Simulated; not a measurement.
## Mo2NOS MXene bilayer, like faces together: dipole of the cell against applied field, fitted and tested on a withheld row

System: Mo2NOS MXene bilayer, like faces together, 2 S, 4 Mo, 2 N and 2 O in the cell. Cell as run: a = 2.912, b = 2.912, c = 31.395 Å, angles 90.0, 90.0, 120.0°, 10 atoms. From the study “Mo2NOS MXene bilayer (like faces together) in a perpendicular field”.

Method: plane-wave DFT, PBEsol-D3(BJ), built-in PAW; response to a field along the normal, atoms held. The program's warnings: xc potential rough in thin density. There is no gap over 0.03 eV, with or without the field. The first relaxation ran with spin and lost its moment, and the later runs have none; other magnetic states were not tried. Spin-orbit coupling is left out, which matters for the bands of elements this heavy.

The table, with one value held back:

```
applied field (V/Å)  dipole of the cell (e·Å)
               -0.2                   -0.1259
               -0.1                         ?
                  0                    0.0000
                0.1                    0.0630
                0.2                    0.1260
               0.35                    0.2205
```

**Question.** What dipole of the cell should the row at applied field = -0.1 V/Å hold? Fit a suitable law to the other rows.

**Law.** In a weak field the induced dipole is proportional to the field, so the points should lie on a straight line whose intercept is the permanent dipole. In symbols, p = c0 + c1 F, with dipole of the cell in e·Å.

**Fit.** Least squares on 5 rows: the means are 0.09 for F and 0.05672 for the value; the sums about the means are Sxx = 0.172 and Sxy = 0.108331. So c1 = Sxy/Sxx = 0.629831 and c0 = 0.05672 − c1 × 0.09 = 3.5174e-5.

```
applied field (V/Å)  computed       fit  computed − fit
               -0.2   -0.1259  -0.12593         0.00003
                  0    0.0000   0.00004        -0.00004
                0.1    0.0630   0.06302        -0.00002
                0.2    0.1260   0.12600         0.00000
               0.35    0.2205   0.22048         0.00002
```

The slope, 0.63 e Å²/V, is the response of the cell; times 14.40 eV Å it is a polarisability volume α of 9.07 Å³. Over the cell's area of 7.342 Å², 4πα/A = 15.5 Å, which in a slab model is d (1 − 1/ε).

**Prediction.** At applied field = -0.1 V/Å the law predicts -0.06295 e·Å. The computed value is -0.0630 e·Å, within one unit of its last digit of the prediction. The row lies between fitted rows, so this is an interpolation. The miss is of the size of the rounding of the printed values.

Wall times in the study that this comes from, which may hold more runs than are used here (PBEsol-D3(BJ), Mo2SNO, 10 atoms, k-mesh 18×18×1, cutoff 420 eV), all on 4 threads of Intel Xeon Platinum 8488C (Sapphire Rapids), shared host:

| run | runs | wall time |
| --- | --- | --- |
| SCF, bands and DOS | 2 | 30 to 32 s each |
| SCF and bands | 4 | 18 to 19 s each |

[Logs are printed without paths, hosts, clocks, repeated set-up lines and the standing remarks that a program may print on its own settings, such as how far it seeks lower states.]

[Hosts, paths, dates, database ids (printed as entryN), source tags and the programs' standing remarks are cut or masked in the printed files.]

[Maps of the electrostatic potential energy from the program leave out the sawtooth potential of an applied field or a dipole correction, so their vacuum need not be flat; planar profiles and work functions include it.]
